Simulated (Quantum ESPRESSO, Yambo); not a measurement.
# AlN (honeycomb monolayer): bands and cutoff in G0W0 with Yambo, part 2 of 2

Aim: raise bands and screening cutoff together for AlN (honeycomb monolayer) and follow gap.

Quantum ESPRESSO 7.5 and Yambo 5.3.0; PBE and many-body steps on it, plane waves. Known limits of the many-body steps: not at the basis limit.

So far. Step 2 (Empty states on the mesh, 12×12×1 mesh, 161 bands): On this mesh the gap is 2.907 eV. Step 4 (36 bands, 95.2 eV): The gap on the mesh goes from 2.91 eV to 4.98 eV, a correction of +2.07 eV.

## 5. 77 bands, 129.3 eV

Level of this step: G0W0 on PBE, plane waves, norm-conserving pseudopotentials (Yambo).

Input file gw2.in:

```
HF_and_locXC
gw0
dyson
ppa
em1d
rim_cut
rim_w
RandQpts= 3000000
RandGvec= 100 RL
CUTGeo= "slab z"
RandGvecW= 9 RL
EXXRLvcs= 72 Ry
VXCRLvcs= 288 Ry
Chimod= "HARTREE"
% BndsRnXp
 1 | 77 |
%
NGsBlkXp= 9.5 Ry
% LongDrXp
 1 | 1 | 0 |
%
% GbndRnge
 1 | 77 |
%
DysSolver= "n"
ExtendOut
PPAPntXp= 27.21138 eV
% QPkrange
 19 | 19 | 3 | 6 |
 1 | 1 | 3 | 6 |
%
```

Run with:

```console
$ OMP_NUM_THREADS=1 mpirun -n 8 yambo -F gw2.in -J gw2 -C gw2 > gw2.log
```

The program printed:

```text
 Yambo, version 5.3.0

 [02] CORE Variables Setup
 =========================

  [... cell, symmetries and grids as in the set-up ...]

  [02.05] Energies & Occupations
  ==============================

  [X] === General ===
  [X] Electronic Temperature                        :  0.000000  0.000000 [eV K]
  [X] Bosonic    Temperature                        :  0.000000  0.000000 [eV K]
  [X] Finite Temperature mode                       : no
  [X] El. density                                   :  0.67472E+23 [cm-3]
  [X] Fermi Level                                   : -3.132213 [eV]

  [X] === Gaps and Widths ===
  [X] Conduction Band Min                           :  2.906608 [eV]
  [X] Valence Band Max                              :  0.000000 [eV]
  [X] Filled Bands                                  :   4
  [X] Empty Bands                                   :    5  161
  [X] Direct Gap                                    :  3.616364 [eV]
  [X] Direct Gap localized at k                     :  1
  [X] Indirect Gap                                  :  2.906608 [eV]
  [X] Indirect Gap between kpts                     :  19   1
  [X] Last valence band width                       :  1.221556 [eV]
  [X] 1st conduction band width                     :  3.104217 [eV]

 [03] Transferred momenta grid and indexing
 ==========================================

 IBZ Q-points                                      :  19
 BZ  Q-points                                      :  144

 K/Q-points units:
 rlu = crystal or reduced units; cc = cartesian coordinates; iku = interal k-units

 Q [ 1]         [rlu]:  0.000000  0.000000  0.000000
 Q [ 2]         [rlu]:  0.60293E-17  0.83333E-01   0.0000
 Q [ 3]         [rlu]:  0.12059E-16  0.16667       0.0000
[...]
< -Wc [Q = 1] > 0.670429E-2 0.442498E-5 * < -Wc [Q = 2] > 0.002505 0.002464
   < -Wc [Q = 3] > 0.688195E-3 0.682963E-3 * < -Wc [Q = 4] > 0.269884E-3 0.267899E-3
   < -Wc [Q = 5] > 0.129855E-3 0.129110E-3 * < -Wc [Q = 6] > 0.713938E-4 0.710723E-4
[...]
< -Wc [Q = 15] > 0.622906E-4 0.620977E-4 * < -Wc [Q = 16] > 0.392468E-4 0.391504E-4
   < -Wc [Q = 17] > 0.658965E-4 0.657096E-4 * < -Wc [Q = 18] > 0.428353E-4 0.427464E-4
   < -Wc [Q = 19] > 0.298412E-4 0.298009E-4

  Comparison between head Wc = W - v averages: < Wc > [au] RIM-W/RIM

   < -Wc [G = 1,G`=0] > 0.670429E-2 0.442498E-5 * < -Wc [G = 2,G`=0] >-0.472597E-3  0.00000
   < -Wc [G = 3,G`=0] >-0.472597E-3  0.00000 * < -Wc [G = 4,G`=0] > 0.197793E-4  0.00000
   < -Wc [G = 5,G`=0] > 0.197793E-4  0.00000 * < -Wc [G = 6,G`=0] >-0.122913E-4  0.00000
   < -Wc [G = 7,G`=0] >-0.122913E-4  0.00000 * < -Wc [G = 8,G`=0] >-0.132096E-6  0.00000
   < -Wc [G = 9,G`=0] >-0.132096E-6  0.00000

 [10] G0W0 (W PPA)
 =================

 [  GW  ] Bands range     :    1   77
 [GW/PPA] G damping       :  0.100000 [eV]

 QP @ state[ 1 ] K range:  1  1
 QP @ state[ 1 ] b range:   3   6
 QP @ state[ 2 ] K range:  19  19
 QP @ state[ 2 ] b range:   3   6

  Sc/G bands                                       :    1   77
  Sc/G damping                                     :  0.100000 ev
  Sc bands terminator                              : no
  Sx RL components                                 :   8177

  QP @ state[ 1 ] K range                          :  1  1
  QP @ state[ 1 ] b range                          :   3   6
  QP @ state[ 2 ] K range                          :  19  19
  QP @ state[ 2 ] b range                          :   3   6
  GF energies kind                                 : Perdew, Burke & Ernzerhof(X)+Perdew, Burke & Ernzerhof(C)
  GF WF`s kind                                     : Perdew, Burke & Ernzerhof(X)+Perdew, Burke & Ernzerhof(C)
  Xs energies kind                                 : Perdew, Burke & Ernzerhof(X)+Perdew, Burke & Ernzerhof(C)
  Xs WF`s kind                                     : Perdew, Burke & Ernzerhof(X)+Perdew, Burke & Ernzerhof(C)

 [14] Game Over & Game summary
```

This step gave:

| Property | Result |
| --- | --- |
| G0W0 gap on the points computed | 5.081 eV |
| starting gap on the mesh | 2.907 eV |
| k of the valence top | 0.3333, 0.3333, 0 |
| k of the conduction bottom | 0, 0, 0 |
| least direct G0W0 gap on the computed points | 5.687 eV |
| Z at the valence top | 0.7899 |
| Z at the conduction bottom | 0.8659 |

Against G0W0 in Yambo (12×12×1 mesh, 36 bands, screening to 95.2 eV, Godby-Needs plasmon pole), the gap moves by +0.105 eV.

## 6. 161 bands, 163.3 eV

gw3.in, as its differences from gw2.in of step 5:

```diff
@@ -15,5 +15,5 @@
 % BndsRnXp
- 1 | 77 |
+ 1 | 161 |
 %
-NGsBlkXp= 9.5 Ry
+NGsBlkXp= 12 Ry
 % LongDrXp
@@ -22,3 +22,3 @@
 % GbndRnge
- 1 | 77 |
+ 1 | 161 |
 %
```

Run with:

```console
$ OMP_NUM_THREADS=1 mpirun -n 8 yambo -F gw3.in -J gw3 -C gw3 > gw3.log
```

The program printed:

```text
 Yambo, version 5.3.0

 [02] CORE Variables Setup
 =========================

  [... cell, symmetries and grids as in the set-up ...]

  [02.05] Energies & Occupations
  ==============================

  [X] === General ===
  [X] Electronic Temperature                        :  0.000000  0.000000 [eV K]
  [X] Bosonic    Temperature                        :  0.000000  0.000000 [eV K]
  [X] Finite Temperature mode                       : no
  [X] El. density                                   :  0.67472E+23 [cm-3]
[...]
QP @ state[ 1 ] b range                          :   3   6
  QP @ state[ 2 ] K range                          :  19  19
  QP @ state[ 2 ] b range                          :   3   6
  GF energies kind                                 : Perdew, Burke & Ernzerhof(X)+Perdew, Burke & Ernzerhof(C)
  GF WF`s kind                                     : Perdew, Burke & Ernzerhof(X)+Perdew, Burke & Ernzerhof(C)
  Xs energies kind                                 : Perdew, Burke & Ernzerhof(X)+Perdew, Burke & Ernzerhof(C)
  Xs WF`s kind                                     : Perdew, Burke & Ernzerhof(X)+Perdew, Burke & Ernzerhof(C)

 [14] Game Over & Game summary
```

This step gave:

```
G0W0 gap on the points computed              : 5.223 eV
starting gap on the mesh                     : 2.907 eV
k of the valence top                         : 0.3333, 0.3333, 0
k of the conduction bottom                   : 0, 0, 0
least direct G0W0 gap on the computed points : 5.834 eV
```

Against G0W0 in Yambo (12×12×1 mesh, 77 bands, screening to 129.3 eV, Godby-Needs plasmon pole), the gap moves by +0.141 eV.

## 7. Side by side

```
                run     mesh  bands  screening cutoff (eV)  DFT gap (eV)  gap on the mesh (eV)  direct (eV)
  36 bands, 95.2 eV  12×12×1     36                   95.2         2.907                 4.976        5.531
 77 bands, 129.3 eV  12×12×1     77                  129.3         2.907                 5.081        5.687
161 bands, 163.3 eV  12×12×1    161                  163.3         2.907                 5.223        5.834
```

## 8. Summary of results

```
36 bands, 95.2 eV   : 4.976 eV
77 bands, 129.3 eV  : 5.081 eV
161 bands, 163.3 eV : 5.223 eV
known limits        : not at the basis limit
```

In words: From the first rung to the last the gap moves by +0.25 eV. The steps are not yet shrinking, so no limit is drawn. In the G0W0 runs levels were corrected at 2 k points alone, so a gap called «on the mesh» is the least over those, and an edge elsewhere would be missed.

[Paths, hosts, dates, memory and timing lines, banners, echoed tables and standing remarks are left out of the program output.]

[Logs are printed without paths, hosts, clocks, repeated set-up lines and the standing remarks that a program may print on its own settings, such as how far it seeks lower states.]

[Runs of the session that timed out or met a known fault of the program may be left out.]

[Hosts, paths, dates, database ids (printed as entryN), source tags and the programs' standing remarks are cut or masked in the printed files.]
